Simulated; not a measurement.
**Simulated STM of Co monolayer on Cr(100), started ferromagnetic**

Wanted: filled- and empty-state images of Co monolayer on Cr(100), started ferromagnetic.

Calculated with an electronic-structure code; plane-wave DFT, PBE, built-in PAW, in the first sound run; inputs show where later runs differ.

Most raw output is cut from this account.

### Step 1. The structure

The cell holds 12 atoms: 10 Cr and 2 Co. Cell: a = 4.073 Å, b = 4.073 Å, c = 24.119 Å, α = 90.0°, β = 90.0°, γ = 90.0°. Vacuum lies along c.

### Step 2. Relaxing the slab

The structure is relaxed first, because levels and dipoles at a surface follow the positions of the outer atoms.

Input file input.yaml:

```yaml
crystal:
  lattice:
    - [4.0729350596, 0.0, 0.0]
    - [0.0, 4.0729350596, 0.0]
    - [0.0, 0.0, 24.1191942446]
  atoms:
    - { symbol: Cr, position: [0.0, 0.5, 0.3524164163], spin: 2.0 }
    - { symbol: Cr, position: [0.5, 0.0, 0.3524164163], spin: 2.0 }
    - { symbol: Cr, position: [0.0, 0.0, 0.4121199033], spin: -2.0 }
    - { symbol: Cr, position: [0.5, 0.5, 0.4121199033], spin: -2.0 }
    - { symbol: Cr, position: [0.0, 0.5, 0.4718233903], spin: 2.0 }
    - { symbol: Cr, position: [0.5, 0.0, 0.4718233903], spin: 2.0 }
    - { symbol: Cr, position: [0.0, 0.0, 0.5315268773], spin: -2.0 }
    - { symbol: Cr, position: [0.5, 0.5, 0.5315268773], spin: -2.0 }
    - { symbol: Cr, position: [0.0, 0.5, 0.5912303643], spin: 2.0 }
    - { symbol: Cr, position: [0.5, 0.0, 0.5912303643], spin: 2.0 }
    - { symbol: Co, position: [0.0, 0.0, 0.6475835837], spin: 3.0 }
    - { symbol: Co, position: [0.5, 0.5, 0.6475835837], spin: 3.0 }
magnetization:
  spin_polarized: true
kpoints:
  mp_grid: { grid: [7, 7, 1] }
hamiltonian:
  xc: pbe
scf:
  occupations: { method: fermi_dirac, width: 0.1 }
  convergence: { dr2_threshold: 1.0e-08 }
efield:
  axis: 3
  dipole_correction: true
  ramp_position: 0.97
  ramp_width: 0.06
relax:
  f_tol: 0.015
  max_steps: 90
  constraints: [{ sites: [0, 1, 2, 3] }]
output:
  write_potential: true
  write_density: true
  volumetric_format: npy
```

Started as:

```console
$ dft run input.yaml --threads 4 --pin off --max-ram 12288MiB --backend cpu --events-out ev --progress --plain --runs-dir out
```

Elapsed: 5.1 min, on 4 threads of Arm Neoverse V1, shared host; peak memory 1.6 GiB; 20 min of CPU time.

Step by step:

| step | energy less that of the first step (eV) | largest force component (eV/Å) |
| --- | --- | --- |
| 1 | 0.0000 | 0.7572 |
| 2 | -0.0806 | 0.4588 |
| 3 | -0.1163 | 0.1108 |
| 4 | -0.1164 | 0.0940 |
| 5 | -0.1181 | 0.0017 |

Forces are held to the 16 operations that the run works with; a distortion that breaks them can't arise in this run.

The atoms that moved most (Å):

| atom | dx | dy | dz | length |
| --- | --- | --- | --- | --- |
| Co11 | 0.000 | 0.000 | -0.133 | 0.133 |
| Co12 | 0.000 | 0.000 | -0.133 | 0.133 |
| Cr5 | 0.000 | 0.000 | 0.024 | 0.024 |
| Cr6 | 0.000 | 0.000 | 0.024 | 0.024 |
| Cr7 | 0.000 | 0.000 | -0.014 | 0.014 |
| Cr8 | 0.000 | 0.000 | -0.014 | 0.014 |
| Cr9 | 0.000 | 0.000 | 0.006 | 0.006 |
| Cr10 | 0.000 | 0.000 | 0.006 | 0.006 |

This step gave:

| Property | Result |
| --- | --- |
| energy at zero smearing | -44023.2896 eV |
| total moment | 6.264 μB |
| work function, upper face | 4.432 eV |
| work function, lower face | 3.734 eV |
| dipole along the normal | -0.06400 e·Å |
| step between the vacuum levels | 0.6981 eV |

Site moment by atom:

| atom | site moment (μB) |
| --- | --- |
| Cr1 | 2.57 |
| Cr2 | 2.57 |
| Cr3 | -1.50 |
| Cr4 | -1.50 |
| Cr5 | 1.04 |
| Cr6 | 1.04 |
| Cr7 | -1.04 |
| Cr8 | -1.04 |
| Cr9 | 0.83 |
| Cr10 | 0.83 |
| Co11 | 0.81 |
| Co12 | 0.81 |

The relaxation took 5 steps and lowered the energy by 0.12 eV; the largest force on the free atoms ends at 0.0017 eV/Å.

The work function of the upper face is 4.43 eV.

### Step 3. Images and spectra

This step: plane-wave DFT, PBE, built-in PAW; Tersoff-Hamann images.

In the Tersoff-Hamann model the current follows the density of the states between the Fermi level and the bias, at the tip's place. That density is a faint tail, so the mesh is dense, empty bands are added and converged tightly, and narrow windows give the spectrum.

Input file input.yaml:

```yaml
crystal:
  lattice:
    - [4.0729350596, 0.0, 0.0]
    - [0.0, 4.0729350596, 0.0]
    - [0.0, 0.0, 24.1191942446]
  atoms:
    - { symbol: Cr, position: [0.0, 0.5, 0.3524164163], spin: 2.0 }
    - { symbol: Cr, position: [0.5, 0.0, 0.3524164163], spin: 2.0 }
    - { symbol: Cr, position: [0.0, 0.0, 0.4121199033], spin: -2.0 }
    - { symbol: Cr, position: [0.5, 0.5, 0.4121199033], spin: -2.0 }
    - { symbol: Cr, position: [0.0, 0.5, 0.4727998996], spin: 2.0 }
    - { symbol: Cr, position: [0.5, 0.0, 0.4727998996], spin: 2.0 }
    - { symbol: Cr, position: [0.0, 0.0, 0.5309357492], spin: -2.0 }
    - { symbol: Cr, position: [0.5, 0.5, 0.5309357492], spin: -2.0 }
    - { symbol: Cr, position: [0.0, 0.5, 0.591476901], spin: 2.0 }
    - { symbol: Cr, position: [0.5, 0.0, 0.591476901], spin: 2.0 }
    - { symbol: Co, position: [0.0, 0.0, 0.6420487213], spin: 3.0 }
    - { symbol: Co, position: [0.5, 0.5, 0.6420487213], spin: 3.0 }
magnetization:
  spin_polarized: true
kpoints:
  mp_grid: { grid: [16, 16, 1] }
hamiltonian:
  xc: pbe
scf:
  occupations: { method: fermi_dirac, width: 0.05 }
  convergence: { dr2_threshold: 1.0e-09 }
  n_extra_bands: 25
efield:
  axis: 3
  dipole_correction: true
  ramp_position: 0.97
  ramp_width: 0.06
output:
  band_densities:
    - { e_range: [-0.3, 0] }
    - { e_range: [-1.0, 0] }
    - { e_range: [-2.0, 0] }
    - { e_range: [0, 0.3] }
    - { e_range: [0, 1.0] }
    - { e_range: [0, 2.0] }
    - { e_range: [-2.0, -1.8] }
    - { e_range: [-1.8, -1.6] }
    - { e_range: [-1.6, -1.4] }
    - { e_range: [-1.4, -1.2] }
    - { e_range: [-1.2, -1.0] }
    - { e_range: [-1.0, -0.8] }
    - { e_range: [-0.8, -0.6] }
    - { e_range: [-0.6, -0.4] }
    - { e_range: [-0.4, -0.2] }
    - { e_range: [-0.2, 0.0] }
    - { e_range: [0.0, 0.2] }
    - { e_range: [0.2, 0.4] }
    - { e_range: [0.4, 0.6] }
    - { e_range: [0.6, 0.8] }
    - { e_range: [0.8, 1.0] }
    - { e_range: [1.0, 1.2] }
    - { e_range: [1.2, 1.4] }
    - { e_range: [1.4, 1.6] }
    - { e_range: [1.6, 1.8] }
    - { e_range: [1.8, 2.0] }
  band_residual_tolerance: 0.0001
  dos: { projected: true, e_range: [-5, 4] }
  write_potential: true
  write_density: true
  volumetric_format: npy
```

It took 35 min on 4 threads; peak memory 8.2 GiB; 2.3 h of CPU time.

Numbers from this step:

```yaml
energy_at_zero_smearing: -44023.3041 eV
total_moment: 6.322 μB
work_function_upper_face: 4.394 eV
work_function_lower_face: 3.708 eV
dipole_along_the_normal: -0.06290 e·Å
decay_constant_at_minus_0p3_v: 1.142 Å⁻¹
decay_constant_at_minus_1_v: 1.199 Å⁻¹
decay_constant_at_minus_2_v: 1.211 Å⁻¹
decay_constant_at_plus_0p3_v: 1.041 Å⁻¹
decay_constant_at_plus_1_v: 1.094 Å⁻¹
decay_constant_at_plus_2_v: 0.9363 Å⁻¹
step_between_the_vacuum_levels: 0.6861 eV
```

Tip height over the top atom over a1 and a2. Constant current at the density 2.120e-04 e/Å^3, sample bias +0.3 V.

Ten even steps from '0' (2.93 Å) to '9' (3.06 Å), each cell a mean:
```
999987654321100000112345678999
999887654432110001123445678899
888877654432221112223445677888
777766554443333333334445566777
666655555444444444444455555666
444444555555555555555555544444
333334445566677777666554443333
222233445667788888776654433222
111123445678899999887654432111
000122345678999999987654322100
000112345678999999987654321100
000112345678999999987654321100
001123445678899999887654432110
112223445677888888877654432221
333334445566777777766554443333
444444455555666666655555444444
555555555544444444444555555555
777666554443333333334445566677
888776654433222222233445667788
999887654432111111123445678899
999987654322100000122345678999
999987654321100000112345678999
```
Columns: a1 from 0 to 0.967; rows upwards: a2 from 0 to 0.967.

Tip height over the top atom over a1 and a2. Constant current at the density 6.152e-06 e/Å^3, sample bias +0.3 V, tip polarisation 0.4 along the up spin.

Ten even steps from '_' (4.486 Å) to '@' (4.513 Å), each cell a mean:
```
@@@@@@%%%%##**++==--::....__________....::--==++**##%%%%@@@@
@@@@@@%%####**++==----::....______....::----==++**####%%@@@@
%%%%%%####****++====--::::::......::::::--====++****####%%%%
######******++++======------::::::------======++++******####
++++++++++++++++++++======================++++++++++++++++++
============++++++++++++++++++++++++++++++++++++++==========
----------====++++++**********##**********++++++====--------
::::::::----====++****######%%%%%%######****++====----::::::
........::----==++**####%%%%@@@@@@%%%%####**++==----::......
______..::::--==++**##%%%%@@@@@@@@@@%%%%##**++==--::::..____
______....::--==++**##%%@@@@@@@@@@@@@@%%##**++==--::....____
______....::--==++**##%%%%@@@@@@@@@@%%%%##**++==--::....____
____....::----==++**####%%@@@@@@@@@@%%####**++==----::....__
....::::::--====++****####%%%%%%%%%%####****++====--::::::..
::::------======++++******##########******++++======------::
============++++++++++++++++++++++++++++++++++++++==========
++++++++++++++++++++======================++++++++++++++++++
##**********++++++====------------------====++++++**********
%%%%######****++====----::::::::::::::----====++****######%%
@@@@%%%%####**++==----::..............::----==++**####%%%%@@
@@@@@@%%%%##**++==--::::..__________..::::--==++**##%%%%@@@@
@@@@@@@@%%##**++==--::....__________....::--==++**##%%@@@@@@
```
Columns: a1 from 0 to 0.967; rows upwards: a2 from 0 to 0.967.

Tip height over the top atom over a1 and a2. Constant current at the density 1.413e-05 e/Å^3, sample bias +1 V, tip polarisation 0.4 along the up spin.

Ten even steps from '0' (4.476 Å) to '9' (4.522 Å), each cell a mean:
```
999987654321100000112345678999
999887654322110001122345678899
888776654432211111223445667788
777666554443332223334445566677
665555555444444444444455555556
444444555555555555555555544444
333334445566667776666554443333
222233445667778887776654433222
001123345677889998877654332110
000112345678999999987654321100
000012345678999999987654321000
000112345678999999987654321100
001122345678899999887654322110
111223445667788888776654432211
223334445566677777666554443332
444444455555556665555555444444
555555555544444444444555555555
776666554443333333334445566667
887776654433222222233445667778
998877654332110001123345677889
999987654321100000112345678999
999987654321000000012345678999
```
Columns: a1 from 0 to 0.967; rows upwards: a2 from 0 to 0.967.

Tip height over the top atom over a1 and a2. Constant current at the density 5.632e-05 e/Å^3, sample bias -0.3 V.

Ten even steps from '0' (2.945 Å) to '9' (3.040 Å), each cell a mean:
```
999987765432100000123456778999
999887765432211011223456778899
888887665443222222234456678888
777777665544433333444556677777
666666665555544444555556666666
555555566666666666666666555555
333444556667777777776665544433
222334456677888888877665443322
111223456778899999887765432211
000123456778999999987765432100
000123456788999999988765432100
000123456778999999987765432100
011223456778899999887765432211
222234456678888888887665443222
333444556677777777777665544433
444555556666666666666665555544
666666666555555555555566666666
777776665544433333444556667777
888877665443322222334456677888
999887765432211111223456778899
999987765432100000123456778999
999988765432100000123456788999
```
Columns: a1 from 0 to 0.967; rows upwards: a2 from 0 to 0.967.

Density over a1 and a2. Constant height 4.5 Å over the top atom, sample bias +2 V, tip polarisation 0.4 along the up spin.

Ten even steps from '0' (8.63 × 1e-5 e/Å³) to '9' (8.96 × 1e-5 e/Å³), each cell a mean:
```
999887654321100000112345678899
998876654322110001122345667889
887776554332211111223345567778
666665554433322222333445556666
555555544444443334444444555555
444444444555555555555544444444
223333445556666666665554433332
112223345566777777766554332221
001122345667888888876654322110
000112345677899999877654321100
000012345678899999887654321000
000112345678899999887654321100
001122345667889998876654322110
111223345567778887776554332211
222333445556666666665554433322
334444444555555555555544444443
555555544444444444444444555555
666665554433332223333445556666
777766554332221112223345566777
888876654322110001122345667888
999877654321100000112345677899
999887654321000000012345678899
```
Columns: a1 from 0 to 0.967; rows upwards: a2 from 0 to 0.967.

The local density of states 4 A over the top atom by energy, zero at the Fermi level; values in e/(Å³ eV):

| energy (eV) | mean over the cell | over the first top atom | over the second top atom | over Co (atom 11) | over Cr (atom 9) |
| --- | --- | --- | --- | --- | --- |
| -1.90 | 1.1e-5 | 1.0e-5 | 1.0e-5 | 1.0e-5 | 1.1e-5 |
| -1.70 | 8.4e-6 | 8.0e-6 | 8.0e-6 | 8.0e-6 | 8.7e-6 |
| -1.50 | 3.8e-6 | 3.3e-6 | 3.3e-6 | 3.3e-6 | 4.3e-6 |
| -1.30 | 7.5e-6 | 7.1e-6 | 7.1e-6 | 7.1e-6 | 7.9e-6 |
| -1.10 | 3.0e-5 | 3.1e-5 | 3.1e-5 | 3.1e-5 | 3.0e-5 |
| -0.90 | 3.1e-5 | 3.1e-5 | 3.1e-5 | 3.1e-5 | 3.1e-5 |
| -0.70 | 5.3e-5 | 5.4e-5 | 5.4e-5 | 5.4e-5 | 5.1e-5 |
| -0.50 | 3.7e-5 | 3.8e-5 | 3.8e-5 | 3.8e-5 | 3.5e-5 |
| -0.30 | 1.3e-5 | 1.3e-5 | 1.3e-5 | 1.3e-5 | 1.2e-5 |
| -0.10 | 2.2e-5 | 2.3e-5 | 2.3e-5 | 2.3e-5 | 2.1e-5 |
| 0.10 | 9.1e-5 | 9.4e-5 | 9.4e-5 | 9.4e-5 | 8.9e-5 |
| 0.30 | 9.4e-5 | 9.9e-5 | 9.9e-5 | 9.9e-5 | 8.8e-5 |
| 0.50 | 6.6e-5 | 7.3e-5 | 7.3e-5 | 7.3e-5 | 5.9e-5 |
| 0.70 | 3.3e-5 | 3.6e-5 | 3.6e-5 | 3.6e-5 | 3.0e-5 |
| 0.90 | 3.5e-5 | 4.1e-5 | 4.1e-5 | 4.1e-5 | 3.0e-5 |
| 1.10 | 2.3e-5 | 2.5e-5 | 2.5e-5 | 2.5e-5 | 2.1e-5 |
| 1.30 | 1.0e-4 | 1.0e-4 | 1.0e-4 | 1.0e-4 | 9.8e-5 |
| 1.50 | 4.9e-5 | 5.0e-5 | 5.0e-5 | 5.0e-5 | 4.7e-5 |
| 1.70 | 1.1e-4 | 1.2e-4 | 1.2e-4 | 1.2e-4 | 1.1e-4 |

The spin polarisation of the vacuum states at 4 A by energy, zero at the Fermi level:

| energy (eV) | mean over the cell | over the first top atom | over the second top atom | over Co (atom 11) | over Cr (atom 9) |
| --- | --- | --- | --- | --- | --- |
| -1.90 | 0.825 | 0.855 | 0.855 | 0.855 | 0.797 |
| -1.70 | 0.670 | 0.737 | 0.737 | 0.737 | 0.607 |
| -1.50 | -0.502 | -0.549 | -0.549 | -0.549 | -0.499 |
| -1.30 | -0.431 | -0.394 | -0.394 | -0.394 | -0.456 |
| -1.10 | 0.729 | 0.764 | 0.764 | 0.764 | 0.698 |
| -0.90 | 0.743 | 0.788 | 0.788 | 0.788 | 0.713 |
| -0.70 | 0.864 | 0.895 | 0.895 | 0.895 | 0.840 |
| -0.50 | 0.785 | 0.835 | 0.835 | 0.835 | 0.739 |
| -0.30 | 0.598 | 0.812 | 0.812 | 0.812 | 0.400 |
| -0.10 | -0.515 | -0.480 | -0.480 | -0.480 | -0.553 |
| 0.10 | -0.936 | -0.932 | -0.932 | -0.932 | -0.944 |
| 0.30 | -0.845 | -0.819 | -0.819 | -0.819 | -0.878 |
| 0.50 | -0.843 | -0.830 | -0.830 | -0.830 | -0.863 |
| 0.70 | -0.685 | -0.685 | -0.685 | -0.685 | -0.694 |
| 0.90 | -0.517 | -0.569 | -0.569 | -0.569 | -0.451 |
| 1.10 | -0.0990 | -0.100 | -0.100 | -0.100 | -0.0943 |
| 1.30 | 0.325 | 0.310 | 0.310 | 0.310 | 0.338 |
| 1.50 | 0.279 | 0.262 | 0.262 | 0.262 | 0.298 |
| 1.70 | -0.0456 | -0.0350 | -0.0350 | -0.0350 | -0.0553 |

States from 0 to 1 eV. The planar mean of the window's density by height over the top atom:

| height over the top atom (Å) | planar mean of the window's density (e/Å³) |
| --- | --- |
| 1.50 | 0.0114 |
| 1.75 | 0.00713 |
| 2.00 | 0.00434 |
| 2.25 | 0.00262 |
| 2.50 | 0.00157 |
| 2.75 | 9.3e-4 |
| 3.00 | 5.5e-4 |
| 3.25 | 3.2e-4 |
| 3.50 | 1.9e-4 |
| 3.75 | 1.1e-4 |
| 4.00 | 6.4e-5 |
| 4.25 | 3.7e-5 |
| 4.50 | 2.1e-5 |
| 4.75 | 1.2e-5 |
| 5.00 | 7.0e-6 |
| 5.25 | 4.0e-6 |
| 5.50 | 2.3e-6 |
| 5.75 | 1.3e-6 |
| 6.00 | 7.5e-7 |
| 6.25 | 4.3e-7 |
| 6.50 | 2.5e-7 |
| 6.75 | 1.4e-7 |
| 7.00 | 8.2e-8 |

Projected DOS per atom over height of the atomic layer and energy from the Fermi level. Layers: Cr2 Cr2 Cr2 Cr2 Cr2 Co2 from below.

Ten even steps from '0' (0.11 states/eV) to '9' (3.61 states/eV), each cell a mean:
```
453530
678751
579963
423473
322255
211033
101022
221224
522327
734327
344327
555338
444448
454547
343245
232233
233333
123332
012231
011221
000000
000000
```
Columns: height of the atomic layer (Å) from 8.5 to 15.5 (not evenly spaced); rows upwards: energy from the Fermi level (eV) from -4.97 to 1.75.

Site moment by atom:

| atom | site moment (μB) |
| --- | --- |
| Cr1 | 2.58 |
| Cr2 | 2.58 |
| Cr3 | -1.53 |
| Cr4 | -1.53 |
| Cr5 | 1.08 |
| Cr6 | 1.08 |
| Cr7 | -1.07 |
| Cr8 | -1.07 |
| Cr9 | 0.85 |
| Cr10 | 0.85 |
| Co11 | 0.82 |
| Co12 | 0.82 |

Spin density in the ca plane at fractional y = 0.000, with atoms of Cr and Co within 0.2 Å of it.

Ten even steps from '0' (-1.9 e/Å³) to '9' (3.1 e/Å³), each cell a mean:
```
33333332112333331133334564433333333333333333
33333333223333333333333333333333333333333333
33333333333333333333333333333333333333333333
33345543333444433333443333333333333333333333
33458854333455433334554333333333333333333333
33459954333466433334554333333333333333333333
33446644333444433334444333333333333333333333
33344443333334333333333333333333333333333333
33333333333333333333333333333333333333333333
33333333223333332233333444333333333333333333
33333332002333320133334785433333333333333333
```
Columns run along c (16.0 Å, from fractional 0.29 to 0.95 of the cell), rows up along a (4.1 Å). Atoms in or near the plane, at fractional coordinates: Cr at (0.35, 0.50), Cr at (0.41, 0.00), Cr at (0.47, 0.50), Cr at (0.53, 0.00), Cr at (0.59, 0.50), Co at (0.64, 0.00).

Band density in the ca plane at fractional y = 0.000, with atoms of Cr and Co within 0.2 Å of it.

Ten steps, logarithmic in the rise over the least value, from '0' (0.00 × 1e-1 Å⁻³) to '9' (7.94 × 1e-1 Å⁻³), each cell a mean:
```
00111113443111234431014786310000000000000000
00111111221111112211001333210000000000000000
01112211011111100111111111100000000000000000
01123420001233210013443111000000000000000000
11246642001355310025774210000000000000000000
11357752001366410015874210000000000000000000
01235531001244310024664211000000000000000000
01112210001122100112222111100000000000000000
00111111111111101111101122100000000000000000
00111112332111123321002564210000000000000000
00111123553111245531014997310000000000000000
```
Columns run along c (16.0 Å, from fractional 0.29 to 0.95 of the cell), rows up along a (4.1 Å). Atoms in or near the plane, at fractional coordinates: Cr at (0.35, 0.50), Cr at (0.41, 0.00), Cr at (0.47, 0.50), Cr at (0.53, 0.00), Cr at (0.59, 0.50), Co at (0.64, 0.00).

Band density in the ca plane at fractional y = 0.000, with atoms of Cr and Co within 0.2 Å of it.

Ten steps, logarithmic in the rise over the least value, from '0' (0.0 Å⁻³) to '9' (4.5 Å⁻³), each cell a mean:
```
00001113553101145531004786310000000000000000
00011112332111123321002343210000000000000000
00012211111111111111111111100000000000000000
00124421001233211112332111000000000000000000
00146641001355310014553110000000000000000000
00146741001355310014663110000000000000000000
00135531001244310013442110000000000000000000
00123321001122111111221111100000000000000000
00011111211111122211001222100000000000000000
00011113443101134431003565210000000000000000
00001113663001146630014897310000000000000000
```
Columns run along c (16.0 Å, from fractional 0.29 to 0.95 of the cell), rows up along a (4.1 Å). Atoms in or near the plane, at fractional coordinates: Cr at (0.35, 0.50), Cr at (0.41, 0.00), Cr at (0.47, 0.50), Cr at (0.53, 0.00), Cr at (0.59, 0.50), Co at (0.64, 0.00).

By hand: a state at energy E under a flat barrier decays with κ = 0.512 √(barrier in eV) Å⁻¹. For the window at +0.3 V the mean barrier is 4.39 − (+0.15) = 4.24 eV, so κ = 1.06 Å⁻¹ for states at the zone centre; the fit gives 1.04 Å⁻¹. The two agree.

Over the biases and setpoints the corrugation runs from 0.0078 to 0.18 Å.

[end of part 1 of 3]

[Logs are printed without paths, hosts, clocks, repeated set-up lines and the standing remarks that a program may print on its own settings, such as how far it seeks lower states.]

[Hosts, paths, dates, database ids (printed as entryN), source tags and the programs' standing remarks are cut or masked in the printed files.]
